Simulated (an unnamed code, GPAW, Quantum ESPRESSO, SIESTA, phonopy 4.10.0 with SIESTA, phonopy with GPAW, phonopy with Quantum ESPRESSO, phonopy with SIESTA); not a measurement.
# ZrSnSe3 (Pm-3m): modes at Γ in several programs, part 2 of 2

Wanted: relaxed cell and Γ modes of ZrSnSe3 (Pm-3m), from more than one program.

Quantum ESPRESSO 7.5; DFT LDA, plane waves, GBRV ultrasoft pseudopotentials (first level; the others are named where they enter).

So far, highest optical zone-centre mode (no LO-TO term) (cm⁻¹): step 5 (from forces to phonons, Quantum ESPRESSO LDA (own cell)) 263; step 8 (force constants by phonopy, GPAW LDA (own cell)) 257.

The structure was built from a prototype and need not be the compound's stable phase.

### Step 12. Force constants by phonopy, SIESTA PBEsol DZP (own cell)

Contents of phonons.py:

```python
import numpy as np
import phonopy

ph = phonopy.load('phonopy_disp.yaml', produce_fc=False, is_nac=False)
f = np.load('forces.npy')
ph.forces = f - f.mean(axis=1, keepdims=True)
ph.produce_force_constants()
ph.symmetrize_force_constants()
ph.run_qpoints([[0, 0, 0]])
print('THz', np.round(ph.qpoints.frequencies[0], 3))
ph.set_irreps([0, 0, 0], degeneracy_tolerance=0.05)
ph.show_irreps()
```

On the command line:

```sh
python phonons.py
```

Numbers from this step:

| Item | Value |
| --- | --- |
| highest optical zone-centre mode (no LO-TO term) | 281.2 cm⁻¹ |
| lowest optical zone-centre mode | -117.5 cm⁻¹ |

No LO-TO term; unit eigenvectors of the mass-weighted matrix. The modes at Γ (shares of kinetic energy by element, %) (negative means imaginary):

| mode | frequency (cm⁻¹) | symmetry | Sn % | Zr % | Se % |
| --- | --- | --- | --- | --- | --- |
| 1 | -117.5 | T1u | 54 | 1 | 44 |
| 2 | -117.5 | T1u | 54 | 1 | 44 |
| 3 | -117.5 | T1u | 54 | 1 | 44 |
| 4 | -82.1 | T2u | 0 | 0 | 100 |
| 5 | -82.1 | T2u | 0 | 0 | 100 |
| 6 | -82.1 | T2u | 0 | 0 | 100 |
| 7 | -77.5 | T1u | 19 | 55 | 26 |
| 8 | -77.5 | T1u | 19 | 55 | 26 |
| 9 | -77.5 | T1u | 19 | 55 | 26 |
| 10 | 0.0 | T1u | 27 | 20 | 53 |
| 11 | 0.0 | T1u | 27 | 20 | 53 |
| 12 | 0.0 | T1u | 27 | 20 | 53 |
| 13 | 281.2 | T1u | 0 | 23 | 77 |
| 14 | 281.2 | T1u | 0 | 23 | 77 |
| 15 | 281.2 | T1u | 0 | 23 | 77 |

The highest optical mode goes from 263 cm⁻¹ in the first level to 281 cm⁻¹, in a cell 0.4 % larger.

### Step 13. The two compared: Quantum ESPRESSO LDA GBRV ultrasoft 40 (own cell) and SIESTA PBEsol DZP (own cell)

Worked out from the results:

* root-mean-square difference: 12.45 cm⁻¹
* largest difference: 18.61 cm⁻¹

Optical modes, paired by symmetry label. Frequencies side by side, by row:

| q (reciprocal lattice) | mode | Quantum ESPRESSO LDA GBRV ultrasoft 40 (own cell) (cm⁻¹) | SIESTA PBEsol DZP (own cell) (cm⁻¹) |
| --- | --- | --- | --- |
| 0 0 0 | 1 | -110.3 | -117.5 |
| 0 0 0 | 2 | -110.3 | -117.5 |
| 0 0 0 | 3 | -110.3 | -117.5 |
| 0 0 0 | 4 | -85.97 | -82.11 |
| 0 0 0 | 5 | -85.97 | -82.11 |
| 0 0 0 | 6 | -85.97 | -82.11 |
| 0 0 0 | 7 | -63.05 | -77.46 |
| 0 0 0 | 8 | -63.05 | -77.46 |
| 0 0 0 | 9 | -63.05 | -77.46 |
| 0 0 0 | 13 | 262.6 | 281.2 |
| 0 0 0 | 14 | 262.6 | 281.2 |
| 0 0 0 | 15 | 262.6 | 281.2 |

The largest difference on the solved modes is 18.6 cm⁻¹, 7.1 % of the first level's highest frequency, on a mode that goes from 263 to 281 cm⁻¹.

### Step 14. Forces on displaced atoms, SIESTA PBEsol SZP

Strictly confined atomic orbitals (SZP) keep the basis small; forces then carry an error of the basis and a ripple from the real-space grid.

This step: DFT PBEsol, numerical atomic orbitals (SZP), PseudoDojo norm-conserving pseudopotentials converted to PSML (SIESTA 5.4.2).

Contents of forces.py:

```python
import os
import numpy as np
from ase.io import read, write
from ase.units import Rydberg
from ase.calculators.siesta import Siesta
from ase.calculators.siesta.parameters import Species
from glob import glob

def calculator(label):
    return Siesta(label='siesta', directory=label, command='mpirun -n 4 siesta < PREFIX.fdf > PREFIX.out', xc='PBEsol', basis_set='SZP',
                  energy_shift=0.02 * Rydberg, mesh_cutoff=800 * Rydberg, spin='non-polarized', pseudo_path=os.path.abspath('pseudo'), symlink_pseudos=True,
                  species=[Species(symbol=e, basis_set='SZP', pseudopotential=e + '.psml') for e in ['Sn', 'Zr', 'Se']],
                  fdf_arguments={'kgrid.MonkhorstPack': ['8 0 0 0.0', '0 8 0 0.0', '0 0 8 0.0'], 'SCF.DM.Tolerance': 1e-6, 'MaxSCFIterations': 200, 'SCF.MustConverge': True,
                                 'ElectronicTemperature': '0.1 eV', 'SCF.Mixer.Weight': 0.2, 'SCF.Mixer.History': 8, 'Diag.ParallelOverK': True,
                                 'Grid.CellSampling': ['0.5 0.5 0.0', '0.5 0.0 0.5', '0.0 0.5 0.5']})

forces = []
for name in sorted(glob('POSCAR-*')):
    atoms = read(name, format='vasp')
    atoms.calc = calculator(name.replace('POSCAR', 'disp'))
    forces.append(atoms.get_forces())
    print(name, 'energy', round(atoms.get_potential_energy(), 6), 'eV  largest force', round(float(abs(forces[-1]).max()), 5), 'eV/A', flush=True)
np.save('forces.npy', np.array(forces))
```

Contents of POSCAR:

```
Sn Zr Se
 1.0000000000000000
     5.0986458000000026    0.0000000000000000    0.0000000000000000
     0.0000000000000000    5.0986458000000026    0.0000000000000000
     0.0000000000000000    0.0000000000000000    5.0986458000000026
 Sn  Zr  Se 
   1   1   3
Direct
  0.0000000000000000  0.0000000000000000  0.0000000000000000
  0.5000000000000000  0.5000000000000000  0.5000000000000000
  0.5000000000000000  0.5000000000000000  0.0000000000000000
  0.5000000000000000  0.0000000000000000  0.5000000000000000
  0.0000000000000000  0.5000000000000000  0.5000000000000000
```

Contents of displace.py:

```python
import phonopy
from phonopy.interface.calculator import read_crystal_structure, write_supercells_with_displacements

cell, info = read_crystal_structure('POSCAR', interface_mode='vasp')
ph = phonopy.Phonopy(cell, supercell_matrix=[1, 1, 1], primitive_matrix='P')
ph.generate_displacements(distance=0.03)
write_supercells_with_displacements('vasp', ph.supercell, ph.supercells_with_displacements)
ph.save('phonopy_disp.yaml')
print(len(ph.supercells_with_displacements), 'displaced supercells of', len(ph.supercell), 'atoms')
```

On the command line:

```sh
python displace.py
python forces.py
```

Numbers from this step:

- net force left over, by displaced cell: 4.00e-5, 2.00e-5, 5.70e-4 eV/Å

The largest force components lie between 0.10 and 0.39 eV/Å.

### Step 15. From forces to phonons, SIESTA PBEsol SZP

phonons.py is that of step 12.

On the command line:

```sh
python phonons.py
```

Numbers from this step:

```yaml
highest_optical_zone_centre_mode_no_lo_to_term: 304.7 cm⁻¹
lowest_optical_zone_centre_mode: -117.8 cm⁻¹
```

No LO-TO term; unit eigenvectors of the mass-weighted matrix. The modes at Γ (shares of kinetic energy by element, %) (negative means imaginary):

| mode | frequency (cm⁻¹) | symmetry | Sn % | Zr % | Se % |
| --- | --- | --- | --- | --- | --- |
| 1 | -117.8 | T1u | 42 | 5 | 52 |
| 2 | -117.8 | T1u | 42 | 5 | 53 |
| 3 | -117.8 | T1u | 42 | 5 | 53 |
| 4 | -92.7 | T2u | 0 | 0 | 100 |
| 5 | -92.7 | T2u | 0 | 0 | 100 |
| 6 | -92.7 | T2u | 0 | 0 | 100 |
| 7 | -76.2 | T1u | 31 | 47 | 22 |
| 8 | -76.2 | T1u | 31 | 47 | 22 |
| 9 | -76.2 | T1u | 31 | 47 | 22 |
| 10 | 0.0 | T1u | 27 | 20 | 53 |
| 11 | 0.0 | T1u | 27 | 20 | 53 |
| 12 | 0.0 | T1u | 27 | 20 | 53 |
| 13 | 304.7 | T1u | 0 | 27 | 73 |
| 14 | 304.7 | T1u | 0 | 27 | 73 |
| 15 | 304.7 | T1u | 0 | 27 | 73 |

The highest optical mode goes from 263 cm⁻¹ in the first level to 305 cm⁻¹ in the same cell, which was relaxed with LDA and not with PBEsol.

### Step 16. The two compared: Quantum ESPRESSO LDA GBRV ultrasoft 40 (own cell) and SIESTA PBEsol SZP

Worked out from the results:

| Quantity | Value |
| --- | --- |
| root-mean-square difference | 22.62 cm⁻¹ |
| largest difference | 42.12 cm⁻¹ |

Optical modes, paired by symmetry label. Frequencies side by side, by row:

| q (reciprocal lattice) | mode | Quantum ESPRESSO LDA GBRV ultrasoft 40 (own cell) (cm⁻¹) | SIESTA PBEsol SZP (cm⁻¹) |
| --- | --- | --- | --- |
| 0 0 0 | 1 | -110.3 | -117.8 |
| 0 0 0 | 2 | -110.3 | -117.8 |
| 0 0 0 | 3 | -110.3 | -117.8 |
| 0 0 0 | 4 | -85.97 | -92.67 |
| 0 0 0 | 5 | -85.97 | -92.67 |
| 0 0 0 | 6 | -85.97 | -92.67 |
| 0 0 0 | 7 | -63.05 | -76.18 |
| 0 0 0 | 8 | -63.05 | -76.18 |
| 0 0 0 | 9 | -63.05 | -76.18 |
| 0 0 0 | 13 | 262.6 | 304.7 |
| 0 0 0 | 14 | 262.6 | 304.7 |
| 0 0 0 | 15 | 262.6 | 304.7 |

The largest difference on the solved modes is 42.1 cm⁻¹, 16 % of the first level's highest frequency, on a mode that goes from 263 to 305 cm⁻¹.

### Step 17. All levels side by side

Results are set side by side.

Optical modes at the zone centre, no LO-TO term. Levels:

| level | volume (Å³/atom) | highest (cm⁻¹) | median (cm⁻¹) | lowest optical (cm⁻¹) | imaginary modes |
| --- | --- | --- | --- | --- | --- |
| Quantum ESPRESSO LDA GBRV ultrasoft 40 (own cell) | 26.51 | 262.6 | -74.5 | -110.3 | 9 |
| GPAW LDA 600 (own cell) | 26.53 | 257.2 | -74.1 | -110.6 | 9 |
| SIESTA PBEsol DZP (own cell) | 26.62 | 281.2 | -79.8 | -117.5 | 9 |
| SIESTA PBEsol SZP | 26.51 | 304.7 | -84.4 | -117.8 | 9 |

The highest mode spans 257.2 to 304.7 cm⁻¹ over the rows.

### Step 18. Outcome

```
space group after relaxation                                                       : Pm-3m
highest and lowest optical mode, Quantum ESPRESSO LDA GBRV ultrasoft 40 (own cell) : 263 and -110 cm⁻¹
highest and lowest optical mode, GPAW LDA 600 (own cell)                           : 257 and -111 cm⁻¹
highest and lowest optical mode, SIESTA PBEsol DZP (own cell)                      : 281 and -118 cm⁻¹
highest and lowest optical mode, SIESTA PBEsol SZP                                 : 305 and -118 cm⁻¹
highest optical zone-centre mode (no LO-TO term) (first level)                     : 262.6 cm⁻¹
```

**Reading.** With Quantum ESPRESSO LDA the optical modes of ZrSnSe3 at the zone centre run from 110i to 263 cm⁻¹, so the structure is a saddle point at this level. In the first level's cell, SIESTA PBEsol SZP misses Quantum ESPRESSO LDA GBRV ultrasoft 40 by 8.6 % of its highest frequency (root mean square). Each in its own relaxed cell, GPAW LDA 600 misses Quantum ESPRESSO LDA GBRV ultrasoft 40 by 1.0 %, and SIESTA PBEsol DZP, the farthest, misses it by 4.7 % of its highest frequency (root mean square). Of the further levels SIESTA PBEsol DZP (own cell) and SIESTA PBEsol SZP stand closest, 4.9 % apart by the same measure. Imaginary modes count as negative numbers here; near zero a small change of the force constants moves a frequency far, so these shares overstate differences in soft modes and another measure could rank the levels otherwise. Every level has imaginary modes at the zone centre, so this structure is a saddle point. These are harmonic frequencies at zero temperature: anharmonic shifts and linewidths and thermal expansion are left out. In a metal the frequencies hang on the k mesh and the smearing, most of all near Kohn anomalies. The unnamed code's run uses PAW files made for PBE under another functional. The structure is a hypothetical one, built on a prototype. The electrons are smeared by 0.1 eV in the forces, which acts like an electron temperature; in a metal or semimetal, modes can move by several per cent with it and with the k mesh.

[Host names and launcher messages were left out of these logs when they were recorded.]

[Logs are printed without paths, hosts, clocks, repeated set-up lines and the standing remarks that a program may print on its own settings, such as how far it seeks lower states.]

[Hosts, paths, dates, database ids (printed as entryN), source tags and the programs' standing remarks are cut or masked in the printed files.]
